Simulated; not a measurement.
# Gaps and forces of random alloy of the monolayer 2H MoS2-WS2 line, x = 0.64 (75 atoms) up the ladder of functionals, part 2 of 3

What does exact exchange change in random alloy of the monolayer 2H MoS2-WS2 line, x = 0.64 (75 atoms)?

Kohn-Sham DFT, PBE, PAW (set soft_2), plane waves.

The cell: 9 Mo, 50 S and 16 W. The host structure and its lattice constant were typed by rule, without a check against the phase diagram. The Brillouin zone is sampled at Γ only, in a cell whose shortest periodic width is 14 Å. Spin–orbit coupling is left out.

So far. Step 3 (Functional HSE06): Forces differ from the reference by 242 meV/Å r.m.s., 62 % of their size; the gap by +0.61 eV. It took 7.3 min and 30 cycles; the reference's time can't be set against it, since the two runs asked for unlike analyses.

## Step 4: Functional r2SCAN (500 eV)

The meta-GGA r2SCAN uses the kinetic energy density as well as the density and its gradient. Besides, the cutoff goes from 420 to 500 eV.

This step: Kohn-Sham DFT, r2SCAN, PAW (set soft_2), plane waves.

File input.yaml:

```yaml
crystal:
  lattice:
    - [15.9, 0.0, 0.0]
    - [-7.95, 13.7698, 0.0]
    - [0.0, 0.0, 18.5]
  atoms:
    [... the 75 atom lines of step 2 ...]
kpoints:
  mp_grid: { grid: [1, 1, 1] }
hamiltonian:
  xc: r2scan
scf:
  occupations: { method: fixed }
output:
  forces: true
  populations: true
  dos:
    method: { smearing: { sigma: 0.08 } }
    de: 0.1
    projected: { site_lists: { Mo: [Mo], S: [S], W: [W] } }
  eigenvalues: true
```

Run with:

```console
$ dft run input.yaml --threads 8 --pin off --max-ram 15872MiB --backend cpu --events-out ev --progress --plain --runs-dir out
```

Numbers of over 12 decimals in the logs are rounded to 6 here.

The log of the run:

```text
[...]
Crystal: 75 atoms, lattice volume = 4050.387 Å³
Basis set: ecut = 500 eV, 102709 PW (Γ), exchange–correlation on 480×480×540 points (64 copies of the dense FFT grid, shifted against one another)
Bands: 400, of which v1, the nominal top of the filled ones, is band 325 counted from 1 (324 counted from 0)
Symmetry: 1 space group operations
[...]
k-points: 1
[...]
SCF iter   1: F=—  HF=-256422.799783 eV  |F-HF|=—  |Δ(HF+E_count)|=         —  Δρ=5.95e-3  dr2=2.54e0  dr2_τ=1.90e0  ethr=1.77e-3  ⟨swp⟩=6.0  Hψ=1514  notcnv=0  defer=69
[...]
SCF iter  13: F=—  HF=-256424.228238 eV  |F-HF|=—  |Δ(HF+E_count)|=   5.29e-7  Δρ=2.06e-6  dr2=3.94e-7  dr2_τ=3.12e-8  ethr=8.28e-11  ⟨swp⟩=4.0  Hψ=741  notcnv=0  defer=62
SCF iter  14: F=-256424.228238 eV  HF=-256424.228238 eV  |F-HF|=1.16e-8  |Δ(HF+E_count)|=   9.58e-8  Δρ=6.51e-7  dr2=2.89e-8  dr2_τ=3.31e-9  ethr=1.54e-11  ⟨swp⟩=15.0  Hψ=2297  notcnv=0
SCF 1 converged in 14 iterations: F = -256424.228238 eV  dr2 = 2.89e-8
[...]
SCF converged after 14 iterations
Free energy (F): -256424.228238 eV
[...]
Internal energy: -256424.228238 eV  (E = F + TS)
E sigma→0 (E₀):  -256424.228238 eV
Fermi energy:    -0.542851 eV
[...]
Σ components = -256424.228238   (vs F -256424.228238, Δ=0.00e0)
--- Forces (eV/Å), atoms counted from 1 ---
  atom   1  Mo    -0.64766231     0.30597558    -0.34449197
  atom   2  S      0.14862230     0.00132532     0.82541240
  atom   3  S     -0.17575354     0.42872067     0.22738612
  atom   4  W      0.05253643    -0.58736433     1.13635544
[...]
atom  75  S     -0.32956154    -0.29369012     0.71404745
  max |Σ_I F_I| component: 3.26e-5 eV/Å
--- Band table (eV) ---
[...]
--- Löwdin populations: 75 sites ---
  site symbol       q [e]
     0     Mo     13.6846
     1      S      6.0752
     2      S      6.1040
[...]
74      S      6.1233
  spilling = 0.008740 (of n_electrons = 650.000000)
```

The job ended after 76 s (8 threads of AMD EPYC 7B13 (Zen 3), shared host; peak memory 11 GiB; 9.3 min of CPU time).

Forces differ from the reference by 126 meV/Å r.m.s., 32 % of their size; the gap by +0.13 eV. It took 76 s and 14 cycles; the reference's time can't be set against it, since the two runs asked for unlike analyses.

## Step 5: Functional LDA

LDA has no gradient correction and tends to overbind.

This step: Kohn-Sham DFT, LDA, PAW (set soft_2), plane waves.

Edit input.yaml of step 4 so:

```diff
@@ -10,3 +10,3 @@
 hamiltonian:
-  xc: r2scan
+  xc: lda
 scf:
```

The log of the run:

```text
[...]
Crystal: 75 atoms, lattice volume = 4050.387 Å³
Basis set: ecut = 420 eV, 79165 PW (Γ)
Bands: 400, of which v1, the nominal top of the filled ones, is band 325 counted from 1 (324 counted from 0)
Symmetry: 1 space group operations
[...]
k-points: 1
[...]
SCF iter   1: F=—  HF=-249206.820417 eV  |F-HF|=—  |Δ(HF+E_count)|=         —  Δρ=6.26e-3  dr2=3.57e0  ethr=1.77e-3  ⟨swp⟩=6.0  Hψ=1510  notcnv=0  defer=69
[...]
SCF iter  13: F=—  HF=-249206.448451 eV  |F-HF|=—  |Δ(HF+E_count)|=   5.69e-8  Δρ=1.30e-6  dr2=2.11e-7  ethr=1.54e-11  ⟨swp⟩=17.0  Hψ=2370  notcnv=0
SCF iter  14: F=-249206.448451 eV  HF=-249206.448451 eV  |F-HF|=5.11e-8  |Δ(HF+E_count)|=   1.19e-9  Δρ=9.04e-7  dr2=7.00e-8  ethr=1.54e-11  ⟨swp⟩=3.0  Hψ=1245  notcnv=0
SCF 1 converged in 14 iterations: F = -249206.448451 eV  dr2 = 7.00e-8
[...]
SCF converged after 14 iterations
Free energy (F): -249206.448451 eV
[...]
Internal energy: -249206.448451 eV  (E = F + TS)
E sigma→0 (E₀):  -249206.448451 eV
Fermi energy:    -0.625599 eV
[...]
Σ components = -249206.448451   (vs F -249206.448451, Δ=0.00e0)
--- Forces (eV/Å), atoms counted from 1 ---
  atom   1  Mo    -0.60696998     0.28326660    -0.32345409
  atom   2  S      0.12269595    -0.01720064     0.38496761
  atom   3  S     -0.15295197     0.36475701     0.61537391
  atom   4  W      0.06321974    -0.55908283     1.07900642
[...]
atom  75  S     -0.29832800    -0.25533857     1.06371730
  max |Σ_I F_I| component: 2.28e-3 eV/Å
--- Band table (eV) ---
[...]
--- Löwdin populations: 75 sites ---
  site symbol       q [e]
     0     Mo     13.7404
     1      S      6.0465
     2      S      6.0737
[...]
74      S      6.0917
  spilling = 0.008598 (of n_electrons = 650.000000)
```

Wall time 29 s (8 threads); peak memory 4.4 GiB; 3.5 min of CPU time.

Forces differ from the reference by 301 meV/Å r.m.s., 77 % of their size; the gap by -0.014 eV.

## Step 6: Functional PBE0

PBE0 mixes in a quarter of exact exchange at all ranges.

This step: Kohn-Sham DFT, PBE0, PAW (set soft_2), plane waves.

Edit input.yaml of step 5 so:

```diff
@@ -10,3 +10,3 @@
 hamiltonian:
-  xc: lda
+  xc: pbe0
 scf:
```

The log of the run:

```text
[...]
Crystal: 75 atoms, lattice volume = 4050.387 Å³
Basis set: ecut = 420 eV, 79165 PW (Γ), exchange–correlation on 216×216×250 points (8 copies of the dense FFT grid, shifted against one another)
Bands: 400, of which v1, the nominal top of the filled ones, is band 325 counted from 1 (324 counted from 0)
Symmetry: 1 space group operations
[...]
k-points: 1
[...]
SCF iter   1: F=—  HF=-255927.534299 eV  |F-HF|=—  |Δ(HF+E_count)|=         —  Δρ=3.39e-3  dr2=2.95e-1  ethr=1.77e-3  ⟨swp⟩=9.0  Hψ=1798  notcnv=0
[...]
SCF iter   7: F=—  HF=-255927.728611 eV  |F-HF|=—  |Δ(HF+E_count)|=   1.17e-3  Δρ=1.93e-4  dr2=2.57e-3  ethr=3.67e-7  ⟨swp⟩=3.0  Hψ=988  notcnv=0
SCF iter   8: F=-255927.728862 eV  HF=-255927.729053 eV  |F-HF|=1.92e-4  |Δ(HF+E_count)|=   4.42e-4  Δρ=6.85e-5  dr2=3.34e-4  ethr=3.67e-7  ⟨swp⟩=3.0  Hψ=938  notcnv=0
SCF 1 stopped early in 8 iterations: F = -255927.728862 eV  dr2 = 3.34e-4
[...]
Exchange kernel: α = 0.2500, full range, Wigner–Seitz truncation, v(0) = 8703.9982 eV·Å³, q-mesh 1×1×1, nearest image of the exchange supercell L = 15.90 Å, pair-density grid 72×72×81, without the augmentation charges, whose exchange is taken in its separable form (sized by the pseudopotential files, 96×96×125 at the most)
Frozen-core exchange: fock
SCF iter   1: F=—  HF=-255953.670687 eV  |F-HF|=—  |Δ(HF+E_count)|=         —  Δρ=5.37e-3  dr2=2.30e0  ethr=5.13e-7  ⟨swp⟩=8.0  Hψ=2318  notcnv=0
[...]
SCF iter   9: F=—  HF=-255953.413516 eV  |F-HF|=—  |Δ(HF+E_count)|=   2.16e-4  Δρ=6.82e-5  dr2=5.05e-4  ethr=2.67e-7  ⟨swp⟩=3.0  Hψ=956  notcnv=0
SCF iter  10: F=-255953.413384 eV  HF=-255953.413445 eV  |F-HF|=6.13e-5  |Δ(HF+E_count)|=   7.14e-5  Δρ=3.66e-5  dr2=8.71e-5  ethr=7.44e-8  ⟨swp⟩=3.0  Hψ=956  notcnv=0
SCF 2 stopped early in 10 iterations: F = -255953.413384 eV  dr2 = 8.71e-5
[...]
hybrid outer 1: dexx = +3.451e-1 eV, tail = 2.90e-4 eV
[...]
Frozen-core exchange: fock
SCF iter   1: F=—  HF=-255953.413614 eV  |F-HF|=—  |Δ(HF+E_count)|=         —  Δρ=2.35e-5  dr2=4.96e-5  ethr=2.23e-7  ⟨swp⟩=4.0  Hψ=900  notcnv=0
[...]
SCF iter   7: F=—  HF=-255953.413612 eV  |F-HF|=—  |Δ(HF+E_count)|=   5.06e-8  Δρ=6.54e-7  dr2=4.94e-8  ethr=5.08e-11  ⟨swp⟩=6.0  Hψ=1008  notcnv=0
SCF iter   8: F=-255953.413612 eV  HF=-255953.413612 eV  |F-HF|=4.83e-9  |Δ(HF+E_count)|=   8.88e-9  Δρ=3.22e-7  dr2=5.99e-9  ethr=1.11e-11 (applied; sched 7.27e-12)  ⟨swp⟩=7.0  Hψ=1033  notcnv=0
SCF 3 converged in 8 iterations: F = -255953.413612 eV  dr2 = 5.99e-9
[...]
Free energy (F): -255953.413612 eV
Frozen-core exchange: fock
[...]
Internal energy: -255953.413612 eV  (E = F + TS)
E sigma→0 (E₀):  -255953.413612 eV
Fermi energy:    -1.159332 eV
[...]
Σ components = -255953.413612   (vs F -255953.413612, Δ=-8.73e-11)
--- Forces (eV/Å), atoms counted from 1 ---
  atom   1  Mo    -0.64753584     0.33663406    -0.34782239
  atom   2  S      0.14806862    -0.04948726     0.57632987
  atom   3  S     -0.17308285     0.39104973     0.52533000
  atom   4  W      0.05760972    -0.63491553     1.19344319
[...]
atom  75  S     -0.32952541    -0.26332994     0.96924426
  max |Σ_I F_I| component: 2.27e-5 eV/Å
--- Band table (eV) ---
[...]
--- Löwdin populations: 75 sites ---
  site symbol       q [e]
     0     Mo     13.6679
     1      S      6.0796
     2      S      6.1076
[...]
74      S      6.1286
  spilling = 0.009415 (of n_electrons = 650.000000)
```

The job ended after 7.6 min (8 threads; peak memory 11 GiB; 58 min of CPU time).

Forces differ from the reference by 238 meV/Å r.m.s., 61 % of their size; the gap by +1.3 eV. It took 7.6 min and 26 cycles; the reference's time can't be set against it, since the two runs asked for unlike analyses.

## Step 7: Functional PBEsol

PBEsol restores the gradient expansion of exchange for slowly varying densities and usually gives shorter bonds in solids than PBE.

This step: Kohn-Sham DFT, PBEsol, PAW (set soft_2), plane waves.

Edit input.yaml of step 6 so:

```diff
@@ -10,3 +10,3 @@
 hamiltonian:
-  xc: pbe0
+  xc: pbesol
 scf:
```

The log of the run:

```text
[...]
Crystal: 75 atoms, lattice volume = 4050.387 Å³
Basis set: ecut = 420 eV, 79165 PW (Γ), exchange–correlation on 216×216×250 points (8 copies of the dense FFT grid, shifted against one another)
Bands: 400, of which v1, the nominal top of the filled ones, is band 325 counted from 1 (324 counted from 0)
Symmetry: 1 space group operations
[...]
k-points: 1
[...]
SCF iter   1: F=—  HF=-252495.254264 eV  |F-HF|=—  |Δ(HF+E_count)|=         —  Δρ=5.27e-3  dr2=2.60e0  ethr=1.77e-3  ⟨swp⟩=6.0  Hψ=1505  notcnv=0  defer=70
[...]
SCF iter  13: F=—  HF=-252495.095871 eV  |F-HF|=—  |Δ(HF+E_count)|=   1.36e-7  Δρ=1.12e-6  dr2=1.05e-7  ethr=1.54e-11  ⟨swp⟩=18.0  Hψ=2267  notcnv=0
SCF iter  14: F=-252495.095872 eV  HF=-252495.095872 eV  |F-HF|=4.24e-8  |Δ(HF+E_count)|=   2.45e-8  Δρ=5.97e-7  dr2=1.98e-8  ethr=1.54e-11  ⟨swp⟩=4.0  Hψ=1110  notcnv=0
SCF 1 converged in 14 iterations: F = -252495.095872 eV  dr2 = 1.98e-8
[...]
SCF converged after 14 iterations
Free energy (F): -252495.095872 eV
[...]
Internal energy: -252495.095872 eV  (E = F + TS)
E sigma→0 (E₀):  -252495.095872 eV
Fermi energy:    -0.430609 eV
[...]
Σ components = -252495.095872   (vs F -252495.095872, Δ=0.00e0)
--- Forces (eV/Å), atoms counted from 1 ---
  atom   1  Mo    -0.62129031     0.28879675    -0.33380371
  atom   2  S      0.12303890    -0.02830720     0.65674275
  atom   3  S     -0.15322945     0.36567684     0.36464156
  atom   4  W      0.06114503    -0.57438243     1.10356709
[...]
atom  75  S     -0.30730171    -0.25294562     0.80761185
  max |Σ_I F_I| component: 1.40e-5 eV/Å
--- Band table (eV) ---
[...]
--- Löwdin populations: 75 sites ---
  site symbol       q [e]
     0     Mo     13.7387
     1      S      6.0482
     2      S      6.0755
[...]
74      S      6.0946
  spilling = 0.008763 (of n_electrons = 650.000000)
```

Run time: 28 s. Hardware: 8 threads; peak memory 4.8 GiB.

Forces differ from the reference by 177 meV/Å r.m.s., 45 % of their size.

## Step 8: Other settings

The meta-GGA r2SCAN uses the kinetic energy density as well as the density and its gradient. Changed here: hamiltonian.hubbard.double_counting = "fll", hamiltonian.hubbard.sites = [{"species": "Mo", "l": "d", "u_eff": 4.0}], hamiltonian.xc = "r2scan" and scf.mixing.preconditioner = "kerker_dos".

This step: Kohn-Sham DFT, r2SCAN+U, PAW (set soft_2), plane waves.

Edit input.yaml of step 7 so:

```diff
@@ -10,5 +10,7 @@
 hamiltonian:
-  xc: pbesol
+  xc: r2scan
+  hubbard: { sites: [{ species: Mo, l: d, u_eff: 4.0 }], double_counting: fll }
 scf:
   occupations: { method: fixed }
+  mixing: { preconditioner: kerker_dos }
 output:
```

The log of the run:

```text
Mo: projections on atomic orbitals take those of the free atom [Ar 3d10] 4s2 4p6 4d5 5s1, of charge +0.00 (hamiltonian.pseudopotentials.projection_atoms); the dataset's partial waves leave at most 6.0e-6 of an orbital's norm unspanned inside its sphere
S: projections on atomic orbitals take those of the free atom [Ne] 3s2 3p4, of charge +0.00 (hamiltonian.pseudopotentials.projection_atoms); the dataset's partial waves leave at most 1.6e-7 of an orbital's norm unspanned inside its sphere
W: projections on atomic orbitals take those of the free atom [Kr 4d10 4f14] 5s2 5p6 5d4 6s2, of charge +0.00 (hamiltonian.pseudopotentials.projection_atoms); the dataset's partial waves leave at most 6.5e-5 of an orbital's norm unspanned inside its sphere
[...]
Crystal: 75 atoms, lattice volume = 4050.387 Å³
Basis set: ecut = 500 eV, 102709 PW (Γ), exchange–correlation on 480×480×540 points (64 copies of the dense FFT grid, shifted against one another)
Bands: 400, of which v1, the nominal top of the filled ones, is band 325 counted from 1 (324 counted from 0)
Symmetry: 1 space group operations
[...]
k-points: 1
[...]
SCF iter   1: F=—  HF=-256394.049443 eV  |F-HF|=—  |Δ(HF+E_count)|=         —  Δρ=3.98e-2  dr2=1.03e2  dr2_τ=5.57e0  ethr=3.10e-3  ⟨swp⟩=5.0  Hψ=1548  notcnv=0  defer=63
SCF iter   2: F=—  HF=-256379.992844 eV  |F-HF|=—  |Δ(HF+E_count)|=    1.41e1  Δρ=1.61e-2  dr2=1.66e1  dr2_τ=5.25e0  ethr=3.10e-3  ⟨swp⟩=4.0  Hψ=822  notcnv=0  defer=68
[...]
SCF iter  34: F=—  HF=-256379.920606 eV  |F-HF|=—  |Δ(HF+E_count)|=   1.84e-5  Δρ=1.13e-6  dr2=2.03e-7  dr2_τ=1.05e-8  ethr=6.72e-11  ⟨swp⟩=4.0  Hψ=689  notcnv=0  defer=63
SCF iter  35: F=-256379.920623 eV  HF=-256379.920611 eV  |F-HF|=1.15e-5  |Δ(HF+E_count)|=   4.74e-6  Δρ=8.25e-7  dr2=9.18e-8  dr2_τ=6.73e-9  ethr=1.54e-11  ⟨swp⟩=16.0  Hψ=2749  notcnv=0
SCF 1 converged in 35 iterations: F = -256379.920623 eV  dr2 = 9.18e-8
[...]
SCF converged after 35 iterations
Free energy (F): -256379.920623 eV
[...]
Internal energy: -256379.920623 eV  (E = F + TS)
E sigma→0 (E₀):  -256379.920623 eV
Fermi energy:    -0.655711 eV
[...]
Σ components = -256379.920623   (vs F -256379.920623, Δ=0.00e0)
--- Forces (eV/Å), atoms counted from 1 ---
  atom   1  Mo    -0.59102302     0.33810163    -0.34806006
  atom   2  S      0.15739560     0.10082539     0.80188093
  atom   3  S     -0.17228743     0.52469871     0.24086109
  atom   4  W      0.04164327    -0.64495610     1.12776917
[...]
atom  75  S     -0.34027894    -0.36923785     0.71560926
  max |Σ_I F_I| component: 2.03e-5 eV/Å
--- Band table (eV) ---
[...]
Occupation matrices written to <dir>
--- Löwdin populations: 75 sites ---
  site symbol       q [e]
     0     Mo     13.7073
     1      S      6.0768
     2      S      6.1074
[...]
74      S      6.1236
  spilling = 0.008679 (of n_electrons = 650.000000)
```

The job ended after 2.2 min (8 threads; peak memory 11 GiB).

Forces differ from the reference by 142 meV/Å r.m.s., 36 % of their size; the gap by +0.13 eV. It took 2.2 min and 35 cycles; the reference's time can't be set against it, since the two runs asked for unlike analyses.

## Step 9: Cost against change

Each row is set against the plane-wave reference (Kohn-Sham DFT, PBE, PAW (set soft_2), plane waves; r.m.s. force component 0.389 eV/Å). Times are for 8 threads of AMD EPYC 7B13 (Zen 3), shared host. The reference's time includes grids, which some other runs skip.

| run | Δ force, r.m.s. (meV/Å) | share of r.m.s. force (%) | Δ gap (eV) | cycles | time | host memory (GiB) |
| --- | --- | --- | --- | --- | --- | --- |
| reference | - | - | - | 13 | 31 s | 4.9 |
| functional HSE06 | 242 | 62.1 | 0.610 | 30 | 7.3 min | 11 |
| functional r2SCAN (500 eV) | 126 | 32.3 | 0.125 | 14 | 76 s | 11 |
| functional LDA | 301 | 77.2 | -0.0136 | 14 | 29 s | 4.4 |
| functional PBE0 | 238 | 61.2 | 1.31 | 26 | 7.6 min | 11 |
| functional PBEsol | 177 | 45.5 | -0.004 | 14 | 28 s | 4.8 |
| hamiltonian.hubbard.double_counting = "fll", hamiltonian.hubbard.sites = [{"species": "Mo", "l": "d", "u_eff": 4.0}], hamiltonian.xc = "r2scan" and scf.mixing.preconditioner = "kerker_dos" | 142 | 36.4 | 0.132 | 35 | 2.2 min | 11 |

(Part 2 of 3 ends here.)

[Logs are printed without paths, hosts, clocks, repeated set-up lines and the standing remarks that a program may print on its own settings, such as how far it seeks lower states.]

[Hosts, paths, dates, database ids (printed as entryN), source tags and the programs' standing remarks are cut or masked in the printed files.]
